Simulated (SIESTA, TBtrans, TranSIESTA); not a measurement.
# Green-function transport: Cu chain with an S atom on top of one atom

How does Cu chain with an S atom on top of one atom carry current as the voltage rises? The current runs along the third cell vector; the first and last atoms are layers of the leads.

Method: PBEsol, numerical atomic orbitals (SZP), PseudoDojo norm-conserving files converted to PSML; Green functions with half-infinite leads, in the first sound run; inputs show where later runs differ, in SIESTA 5.4.2, TranSIESTA 5.4.2 and TBtrans 5.4.2.

In doubt: a PseudoDojo file used here is known to give poor structures and forces, which bears on pressures, cells, forces and phonons.

## 1. The structure

The cell holds 14 atoms: 13 Cu and 1 S. Cell: a = 9.000 Å, b = 9.000 Å, c = 29.900 Å, α = 90.0°, β = 90.0°, γ = 90.0°. Regions: left electrode layer, 4 atoms (4 Cu); scattering region, 6 atoms (5 Cu and 1 S); right electrode layer, 4 atoms (4 Cu). Vacuum lies along a and b. The structure's axis is c.

As a file:

```xyz
14
Lattice="9.0000 0.0000 0.0000 0.0000 9.0000 0.0000 0.0000 0.0000 29.9000" Properties=species:S:1:pos:R:3
Cu    4.5000    4.5000    1.1500
Cu    4.5000    4.5000    3.4500
Cu    4.5000    4.5000    5.7500
Cu    4.5000    4.5000    8.0500
Cu    4.5000    4.5000   10.3500
Cu    4.5000    4.5000   12.6500
Cu    4.5000    4.5000   14.9500
S     6.4888    4.5000   14.9500
Cu    4.5000    4.5000   17.2500
Cu    4.5000    4.5000   19.5500
Cu    4.5000    4.5000   21.8500
Cu    4.5000    4.5000   24.1500
Cu    4.5000    4.5000   26.4500
Cu    4.5000    4.5000   28.7500
```

## 2. The electrode

The half-infinite leads enter through self-energies, which come from the Hamiltonian of one bulk principal layer. This run also gives the lead's Fermi level, to which the junction is matched.

File ELEC.fdf:

```
SystemLabel ELEC
NumberOfAtoms 4
NumberOfSpecies 2
%block ChemicalSpeciesLabel
  1 29 Cu
  2 16 S
%endblock ChemicalSpeciesLabel
LatticeConstant 1.0 Ang
%block LatticeVectors
  9.000000 0.000000 0.000000
  0.000000 9.000000 0.000000
  0.000000 0.000000 9.200000
%endblock LatticeVectors
AtomicCoordinatesFormat Ang
%block AtomicCoordinatesAndAtomicSpecies
  4.500000 4.500000 1.150000 1
  4.500000 4.500000 3.450000 1
  4.500000 4.500000 5.750000 1
  4.500000 4.500000 8.050000 1
%endblock AtomicCoordinatesAndAtomicSpecies
XC.Functional GGA
XC.Authors PBEsol
PAO.BasisSize SZP
PAO.EnergyShift 0.01 Ry
PAO.SplitNorm 0.15
Mesh.Cutoff 300 Ry
ElectronicTemperature 300 K
Spin non-polarized
MaxSCFIterations 200
SCF.MustConverge true
SCF.DM.Tolerance 0.0001
SCF.H.Tolerance 0.001 eV
SCF.Mixer.Method Pulay
SCF.Mixer.Weight 0.1
SCF.Mixer.History 10
WriteMullikenPop 1
%block kgrid.MonkhorstPack
  1 0 0 0.0
  0 1 0 0.0
  0 0 34 0.0
%endblock kgrid.MonkhorstPack
Diag.ParallelOverK true
TS.HS.Save true
TS.DE.Save true
```

Run with:

```bash
$ OMP_NUM_THREADS=1 mpirun -n 2 siesta ELEC.fdf > main.lead.out
```

What it wrote:

```text
[set-up: chosen lines alone; mixer, timer, moment and ruler lines and repeats of a warning are left out throughout]
                           *  WELCOME TO SIESTA  *
reinit: Reading from file ELEC.fdf
reinit: System Label: ELEC
Semicore shell(s) with  8 electrons included in the valence for Cu
%block PAO.Basis                 # Define Basis set
# WARNING: This information might be incomplete!
Cu                    5                    # Species label, number of l-shells
 n=3   0   1                         # n, l, Nzeta
   2.152
   1.000
 n=4   0   1                         # n, l, Nzeta
   6.254
   1.000
 n=3   1   1                         # n, l, Nzeta
   2.388
   1.000
 n=4   1   1                         # n, l, Nzeta
   6.254
   1.000
 n=3   2   1                         # n, l, Nzeta
   4.057
   1.000
S                     2                    # Species label, number of l-shells
 n=3   0   1                         # n, l, Nzeta
   4.449
   1.000
 n=3   1   1 P   1                   # n, l, Nzeta, Polarization, NzetaPol
   5.490
   1.000
%endblock PAO.Basis
siesta: System type = chain
initatomlists: Number of atoms, orbitals, and projectors:      4    52    72
redata: Spin configuration                          = none
redata: Mesh Cutoff                                 =   300.0000 Ry
redata: Max. number of SCF Iter                     =      200
Total number of electrons:    76.000000
siesta: k-grid: Number of k-points = 18
Attempting to read DM from file... Failed...
InitMesh: MESH = 96 x 96 x 96 = 884736
InitMesh: Mesh cutoff (required, used) =   300.000   300.932 Ry
[...]
iscf     Eharris(eV)        E_KS(eV)     FreeEng(eV)     dDmax    Ef(eV) dHmax(eV)
   scf:    1   -20079.002303   -20431.571647   -20431.651251  1.022028  2.163030 52.514681
   scf:    2   -20659.343676   -20594.744806   -20594.782090  0.653485 -1.407480  9.866654
   scf:    3   -20601.768562   -20598.840641   -20598.881771  0.110255 -2.271244  4.661478
   scf:    4   -20598.428682   -20599.616475   -20599.627750  0.157378 -3.544656  2.437036
   scf:    5   -20599.841613   -20599.734008   -20599.751388  0.011976 -3.413043  1.961328
   scf:    6   -20599.964379   -20599.936624   -20599.968591  0.050337 -2.995740  0.083617
   scf:    7   -20599.931594   -20599.934386   -20599.966785  0.003067 -2.973236  0.198279
   scf:    8   -20599.937858   -20599.937191   -20599.968940  0.007039 -3.018655  0.028231
mix: Pulay -- inversion failed, > SVD [rank/size] 5 / 7
   scf:    9   -20599.937005   -20599.937123   -20599.968986  0.001060 -3.011891  0.006680
   scf:   10   -20599.937133   -20599.937128   -20599.968986  0.000045 -3.011935  0.006591
   scf:   11   -20599.937142   -20599.937135   -20599.968986  0.000035 -3.012098  0.005886
   scf:   12   -20599.937259   -20599.937205   -20599.968975  0.000551 -3.016067  0.014461
   scf:   13   -20599.937157   -20599.937183   -20599.968985  0.000236 -3.014473  0.006362
   scf:   14   -20599.937163   -20599.937173   -20599.968988  0.000216 -3.013333  0.000326
   scf:   15   -20599.937174   -20599.937174   -20599.968988  0.000012 -3.013319  0.000303
SCF Convergence by DM+H criterion
max |DM_out - DM_in|         :     0.0000124005
max |H_out - H_in|      (eV) :     0.0003027184
SCF cycle converged after 15 iterations
[...]
siesta: E_KS(eV) =           -20599.9372
[...]
Max    0.000000    constrained
[...]
siesta: Final energy (eV):
siesta:  Band Struct. =   -2766.897517
siesta:       Kinetic =    9538.240104
siesta:       Hartree =   17456.389567
siesta:         Edftu =       0.000000
siesta:       Eso     =       0.000000
siesta:    Ext. field =       0.000000
siesta:         Exch. =   -2385.226493
siesta:         Corr. =    -134.977155
siesta:     Bulk bias =       0.000000
siesta:   Exch.-corr. =   -2520.203648
siesta:  Ion-electron =  -44601.101764
siesta:       Ion-ion =    -473.261432
siesta:       Ekinion =       0.000000
siesta: D3 dispersion =       0.000000
siesta:         Total =  -20599.937174
siesta:         Fermi =      -3.013319
[...]
WARNING: BASIS_ENTHALPY and BASIS_HARRIS_ENTHALPY files are deprecated. They will be removed in future releases.
[...]
Mulliken Atomic Populations:
Atom #   charge [q] valence [e]  Species
     1    -0.000000   19.000000  Cu
     2     0.000000   19.000000  Cu
     3    -0.000000   19.000000  Cu
     4     0.000000   19.000000  Cu
--------------------
 Total     0.000000
[...]
Job completed
Job completed
```

The job ended after 7 s (2 MPI ranks of Arm Neoverse V1, shared host; peak memory 0.42 GiB).

Numbers from this step:

| Quantity | Value |
| --- | --- |
| free energy | -20599.9690 eV |
| Fermi energy | -3.013 eV |
| orbitals | 52 |
| largest coupling past the next principal layer | 0 eV |

SIESTA lists orbital radii in bohr. The longest on the lead's atoms, 6.25 bohr, is 3.31 Å, so two such orbitals overlap up to 6.62 Å; the nearest atoms of layers two apart are 11.50 Å apart. The projectors of the pseudopotentials let the Hamiltonian reach a little farther than the overlap.

A principal layer may touch only the next one. The stored Hamiltonian has no element past the next layer.

## 3. Self-consistent junction, 0 V

This step: PBEsol, numerical atomic orbitals (SZP), PseudoDojo norm-conserving files converted to PSML; open system by non-equilibrium Green functions (TranSIESTA 5.4.2).

The scattering region is made self-consistent with the leads attached; the density comes from a contour in the complex plane, and the charge is free to flow in or out.

File DEV.fdf:

```
SystemLabel DEV
NumberOfAtoms 14
NumberOfSpecies 2
%block ChemicalSpeciesLabel
  1 29 Cu
  2 16 S
%endblock ChemicalSpeciesLabel
LatticeConstant 1.0 Ang
%block LatticeVectors
  9.000000 0.000000 0.000000
  0.000000 9.000000 0.000000
  0.000000 0.000000 29.900000
%endblock LatticeVectors
AtomicCoordinatesFormat Ang
%block AtomicCoordinatesAndAtomicSpecies
  4.500000 4.500000 1.150000 1
  4.500000 4.500000 3.450000 1
  4.500000 4.500000 5.750000 1
  4.500000 4.500000 8.050000 1
  4.500000 4.500000 10.350000 1
  4.500000 4.500000 12.650000 1
  4.500000 4.500000 14.950000 1
  6.488800 4.500000 14.950000 2
  4.500000 4.500000 17.250000 1
  4.500000 4.500000 19.550000 1
  4.500000 4.500000 21.850000 1
  4.500000 4.500000 24.150000 1
  4.500000 4.500000 26.450000 1
  4.500000 4.500000 28.750000 1
%endblock AtomicCoordinatesAndAtomicSpecies
XC.Functional GGA
XC.Authors PBEsol
PAO.BasisSize SZP
PAO.EnergyShift 0.01 Ry
PAO.SplitNorm 0.15
Mesh.Cutoff 300 Ry
ElectronicTemperature 300 K
Spin non-polarized
MaxSCFIterations 200
SCF.MustConverge true
SCF.DM.Tolerance 0.002
SCF.H.Tolerance 0.03 eV
TS.SCF.DM.Tolerance 0.0001
TS.SCF.H.Tolerance 2.205e-04 Ry
SCF.Mixer.Method Pulay
SCF.Mixer.Weight 0.1
SCF.Mixer.History 10
WriteMullikenPop 1
%block kgrid.MonkhorstPack
  1 0 0 0.0
  0 1 0 0.0
  0 0 6 0.0
%endblock kgrid.MonkhorstPack
%block TS.Elecs
  Left
  Right
%endblock TS.Elecs
%block TS.Elec.Left
  HS ELEC.TSHS
  DM-init bulk
  chemical-potential Left
  semi-inf-direction -A3
  electrode-position 1
  bulk true
  Eta 0.0001 eV
  Out-of-core true
  tbt.Out-of-core false
%endblock TS.Elec.Left
%block TS.Elec.Right
  HS ELEC.TSHS
  DM-init bulk
  chemical-potential Right
  semi-inf-direction +A3
  electrode-position end -1
  bulk true
  Eta 0.0001 eV
  Out-of-core true
  tbt.Out-of-core false
%endblock TS.Elec.Right
%block TS.ChemPots
  Left
  Right
%endblock TS.ChemPots
%block TS.ChemPot.Left
  mu V/2
  contour.eq
    begin
      C-Left
      T-Left
    end
%endblock TS.ChemPot.Left
%block TS.Contour.C-Left
  part circle
  from -130.0 eV + V/2 to -10 kT + V/2
  points 40
  method g-legendre
%endblock TS.Contour.C-Left
%block TS.Contour.T-Left
  part tail
  from prev to inf
  points 10
  method g-fermi
%endblock TS.Contour.T-Left
%block TS.ChemPot.Right
  mu -V/2
  contour.eq
    begin
      C-Right
      T-Right
    end
%endblock TS.ChemPot.Right
%block TS.Contour.C-Right
  part circle
  from -130.0 eV - V/2 to -10 kT - V/2
  points 40
  method g-legendre
%endblock TS.Contour.C-Right
%block TS.Contour.T-Right
  part tail
  from prev to inf
  points 10
  method g-fermi
%endblock TS.Contour.T-Right
TS.Elecs.Neglect.Principal true
TS.Contours.Eq.Pole 2.5 eV
%block TS.Contours.nEq
  neq
%endblock TS.Contours.nEq
%block TS.Contour.nEq.neq
  part line
  from -|V|/2 - 5 kT to |V|/2 + 5 kT
  delta 0.02 eV
  method mid-rule
%endblock TS.Contour.nEq.neq
SaveElectrostaticPotential true
DM.UseSaveDM true
SolutionMethod transiesta
TS.Voltage 0 eV
TS.SCF.dQ.Converge false
TS.Contours.nEq.Eta 0.005 eV
```

Run with:

```bash
$ OMP_NUM_THREADS=1 mpirun -n 2 siesta DEV.fdf > main.scf0.out
```

What it wrote:

```text
[set-up: chosen lines alone; mixer, timer, moment and ruler lines and repeats of a warning are left out throughout]
                           *  WELCOME TO SIESTA  *
reinit: Reading from file DEV.fdf
reinit: System Label: DEV
Semicore shell(s) with  8 electrons included in the valence for Cu
# WARNING: This information might be incomplete!
siesta: System type = chain
initatomlists: Number of atoms, orbitals, and projectors:     14   178   252
redata: Spin configuration                          = none
redata: Mesh Cutoff                                 =   300.0000 Ry
redata: Max. number of SCF Iter                     =      200
Total number of electrons:   253.000000
siesta: k-grid: Number of k-points = 4
ts: Voltage                                         =    0.0000 Volts
ts: Electronic temperature                          =  300.000000 K
ts: Solution method                                 =    BTD
ts:           >> Electrodes <<
ts: >> Left
ts:   Semi-infinite direction for electrode         = negative wrt. E3
ts:   Chemical shift                                =    0.000000 eV
ts:   Electronic temperature                        =  300.000000 K
ts:   Bulk H, S in electrode region                 =    T
ts: >> Right
ts:   Semi-infinite direction for electrode         = positive wrt. E3
ts:   Chemical shift                                =    0.000000 eV
ts:   Electronic temperature                        =  300.000000 K
ts:   Bulk H, S in electrode region                 =    T
ts:            >> Residual contour <<
ts:    Number of poles                              =   16
ts:          >> Equilibrium contour <<
 Left principal cell is perfect!
 Right principal cell is perfect!
Attempting to read DM, EDM from TSDE file... Failed...
Attempting to read DM from file... Failed...
transiesta: Initialization run using siesta
InitMesh: MESH = 96 x 96 x 320 = 2949120
InitMesh: Mesh cutoff (required, used) =   300.000   314.456 Ry
[...]
iscf     Eharris(eV)        E_KS(eV)     FreeEng(eV)     dDmax    Ef(eV) dHmax(eV)
   scf:    1   -65351.008332   -66636.757006   -66637.020510  1.154238  2.152057 55.848534
   scf:    2   -67005.966616   -67085.100433   -67085.215751  0.837109 -0.965929 88.685956
   scf:    3   -66196.174882   -66977.187638   -66977.271302  0.676655 -1.854005 72.963012
   scf:    4   -66871.481276   -67130.425345   -67130.617517  0.987911 -1.445637 59.305568
   scf:    5   -67244.685949   -67233.799335   -67233.998243  0.916850 -2.380680 20.230170
   scf:    6   -67229.884061   -67239.274313   -67239.424590  0.311094 -2.641736 20.317877
   scf:    7   -67241.925464   -67245.767625   -67245.918463  0.299696 -2.732367  7.874045
   scf:    8   -67248.147663   -67247.148781   -67247.282614  0.049662 -2.800396  6.689763
   scf:    9   -67250.056478   -67248.834744   -67248.947165  0.041255 -2.914066  3.813813
   scf:   10   -67248.819943   -67249.561624   -67249.646713  0.083371 -3.099796  3.244515
   scf:   11   -67249.744490   -67250.020521   -67250.098050  0.054741 -3.116651  1.273556
   scf:   12   -67249.909931   -67250.035603   -67250.112379  0.025517 -3.130862  1.110577
   scf:   13   -67250.030036   -67250.073647   -67250.150824  0.015053 -3.143414  0.618868
   scf:   14   -67249.827090   -67249.979277   -67250.057453  0.010403 -3.167063  1.617016
   scf:   15   -67250.091984   -67250.041985   -67250.119658  0.008986 -3.155024  1.016574
   scf:   16   -67250.070590   -67250.090716   -67250.168357  0.015061 -3.107364  0.331680
   scf:   17   -67250.094331   -67250.093703   -67250.171083  0.004389 -3.120504  0.180964
   scf:   18   -67250.094321   -67250.094213   -67250.172090  0.002787 -3.107744  0.079092
   scf:   19   -67250.093695   -67250.094167   -67250.172530  0.002093 -3.103118  0.050139
   scf:   20   -67250.094119   -67250.094154   -67250.172595  0.000292 -3.102495  0.027358
SCF Convergence by DM+H criterion
max |DM_out - DM_in|         :     0.0002915515
max |H_out - H_in|      (eV) :     0.0273584698
SCF cycle converged after 20 iterations
[...]
*  WELCOME TO TRANSIESTA  *
[...]
transiesta: Initializing bulk DM in electrodes.
[...]
transiesta: Charge distribution, target =    253.00000
Total charge                  [Q]  :    252.99452
Device                        [D]  :    100.59800
Left                          [E1] :    75.63793
Left                 / device [C1] :     0.37929
Right                         [E2] :    75.63793
Right                / device [C2] :     0.37930
Other                         [O]  :      0.36207
Excess charge                [dQ]  : -5.48278E-03
ts-q:         D        E1        C1        E2        C2         dQ
ts-q:   100.698    75.638     0.385    75.638     0.385  0.106E+00
[...]
iscf     Eharris(eV)        E_KS(eV)     FreeEng(eV)     dDmax    Ef(eV) dHmax(eV)
ts-scf:    1   -79020.542498   -79019.414819   -79019.414819  0.013148 -3.102495  0.775273
ts-q:   100.270    75.638     0.379    75.638     0.380 -0.333E+00
ts-scf:    2   -79014.536593   -79017.370023   -79017.370023  0.050861 -3.102495  4.019523
ts-q:   100.680    75.638     0.385    75.638     0.385  0.881E-01
ts-scf:    3   -79020.586030   -79019.245891   -79019.245891  0.057883 -3.102495  0.611438
ts-q:   100.637    75.638     0.383    75.638     0.383  0.407E-01
ts-scf:    4   -79018.744673   -79018.996063   -79018.996063  0.005824 -3.102495  0.234238
ts-q:   100.633    75.638     0.382    75.638     0.383  0.356E-01
ts-scf:    5   -79018.909311   -79018.952897   -79018.952897  0.002293 -3.102495  0.136935
ts-q:   100.606    75.638     0.380    75.638     0.381  0.484E-02
ts-scf:    6   -79018.444026   -79018.699403   -79018.699403  0.003149 -3.102495  0.206296
ts-q:   100.645    75.638     0.382    75.638     0.381  0.459E-01
ts-scf:    7   -79018.692194   -79018.699881   -79018.699881  0.006565 -3.102495  0.278789
ts-q:   100.622    75.638     0.382    75.638     0.382  0.227E-01
ts-scf:    8   -79018.568507   -79018.634614   -79018.634614  0.004144 -3.102495  0.037110
ts-q:   100.622    75.638     0.382    75.638     0.382  0.233E-01
ts-scf:    9   -79018.654205   -79018.644424   -79018.644424  0.000287 -3.102495  0.028296
ts-q:   100.625    75.638     0.381    75.638     0.381  0.262E-01
ts-scf:   10   -79018.676723   -79018.660657   -79018.660657  0.000621 -3.102495  0.009787
ts-q:   100.624    75.638     0.381    75.638     0.381  0.244E-01
ts-scf:   11   -79018.661467   -79018.661028   -79018.661028  0.000327 -3.102495  0.008706
ts-q:   100.624    75.638     0.381    75.638     0.381  0.243E-01
ts-scf:   12   -79018.664195   -79018.662611   -79018.662611  0.000079 -3.102495  0.009934
ts-q:   100.624    75.638     0.381    75.638     0.381  0.249E-01
ts-scf:   13   -79018.669084   -79018.665860   -79018.665860  0.000104 -3.102495  0.002671
ts-q:   100.624    75.638     0.381    75.638     0.381  0.251E-01
ts-scf:   14   -79018.667565   -79018.666717   -79018.666717  0.000034 -3.102495  0.000152
SCF Convergence by DM+H criterion
max |DM_out - DM_in|         :     0.0000340621
max |H_out - H_in|      (eV) :     0.0001518717
     Q(TS) - Q(dev)          :     0.0250744845
SCF cycle converged after 14 iterations
[...]
siesta: E_KS(eV) =           -67251.0045
[...]
Max    0.946046    constrained
[...]
Max    0.946046    constrained
[...]
transiesta: Charge distribution, target =    253.00000
Total charge                  [Q]  :    253.02507
Device                        [D]  :    100.62435
Left                          [E1] :    75.63793
Left                 / device [C1] :     0.38140
Right                         [E2] :    75.63793
Right                / device [C2] :     0.38140
Other                         [O]  :      0.36207
Excess charge                [dQ]  :  2.50745E-02
[...]
siesta: Final energy (eV):
siesta:  Band Struct. =   -9108.045954
siesta:       Kinetic =   31090.684236
siesta:       Hartree =   57334.417480
siesta:         Edftu =       0.000000
siesta:       Eso     =       0.000000
siesta:    Ext. field =       0.000000
siesta:         Exch. =   -7827.195920
siesta:         Corr. =    -447.145830
siesta:     Bulk bias =       0.000000
siesta:   Exch.-corr. =   -8274.341750
siesta:  Ion-electron = -146283.121875
siesta:       Ion-ion =   -1118.642617
siesta:       Ekinion =       0.000000
siesta: D3 dispersion =       0.000000
siesta:         Total =  -67251.004526
ts:         E-dN  =       0.000000
ts:     Band Stru =   -3553.936274
ts:       Kinetic =   12014.249585
ts:      Ion-elec = -138974.349415
ts:         Total =  -79018.666717
siesta:         Fermi =      -3.102495
siesta: Atomic forces (eV/Ang):
siesta:      1    0.000009    0.000000   -0.003478
siesta:      2    0.000076   -0.000000   -0.006693
siesta:      3    0.005882   -0.000000    0.163827
siesta:      4   -0.071470    0.000000   -0.310781
siesta:      5    0.018261    0.000000   -0.172677
siesta:      6    0.817832   -0.000000   -0.074019
siesta:      7   -0.591264    0.000000   -0.000006
siesta:      8   -0.946046    0.000000   -0.000009
siesta:      9    0.817828   -0.000000    0.074006
siesta:     10    0.018261    0.000000    0.172698
siesta:     11   -0.071469   -0.000000    0.310773
siesta:     12    0.005882   -0.000000   -0.163826
siesta:     13    0.000076    0.000000    0.006701
siesta:     14    0.000009   -0.000000    0.003485
siesta: ----------------------------------------
siesta:    Tot    0.003868    0.000000    0.000000
[...]
WARNING: BASIS_ENTHALPY and BASIS_HARRIS_ENTHALPY files are deprecated. They will be removed in future releases.
[...]
Mulliken Atomic Populations:
Atom #   charge [q] valence [e]  Species
     1    -0.000000   19.000000  Cu
     2     0.000000   19.000000  Cu
     3    -0.001078   19.001078  Cu
     4    -0.008585   19.008585  Cu
     5     0.066894   18.933106  Cu
     6     0.083466   18.916534  Cu
     7    -0.018004   19.018004  Cu
     8    -0.288456    6.288456  S
     9     0.083463   18.916537  Cu
    10     0.066891   18.933109  Cu
    11    -0.008587   19.008587  Cu
    12    -0.001079   19.001079  Cu
    13    -0.000000   19.000000  Cu
    14     0.000000   19.000000  Cu
--------------------
 Total    -0.025074
[...]
dhscf: Vacuum level (max, mean) =    1.041511    0.179432 eV
[...]
Job completed
Job completed
```

Elapsed: 43 s, on 2 MPI ranks; peak memory 0.68 GiB.

Numbers from this step:

```
orbitals                         : 178
excess charge of the open region : 0.0251 e
```

The open region is not held to a fixed charge; it ends 0.025 electron over neutrality, which is small.

(Part 1 of 6 ends here.)

[Logs are printed without paths, hosts, clocks, repeated set-up lines and the standing remarks that a program may print on its own settings, such as how far it seeks lower states.]

[Hosts, paths, dates, database ids (printed as entryN), source tags and the programs' standing remarks are cut or masked in the printed files.]

[The hand estimate by Mott's formula is printed only where it lies within 25 % of the full integral.]
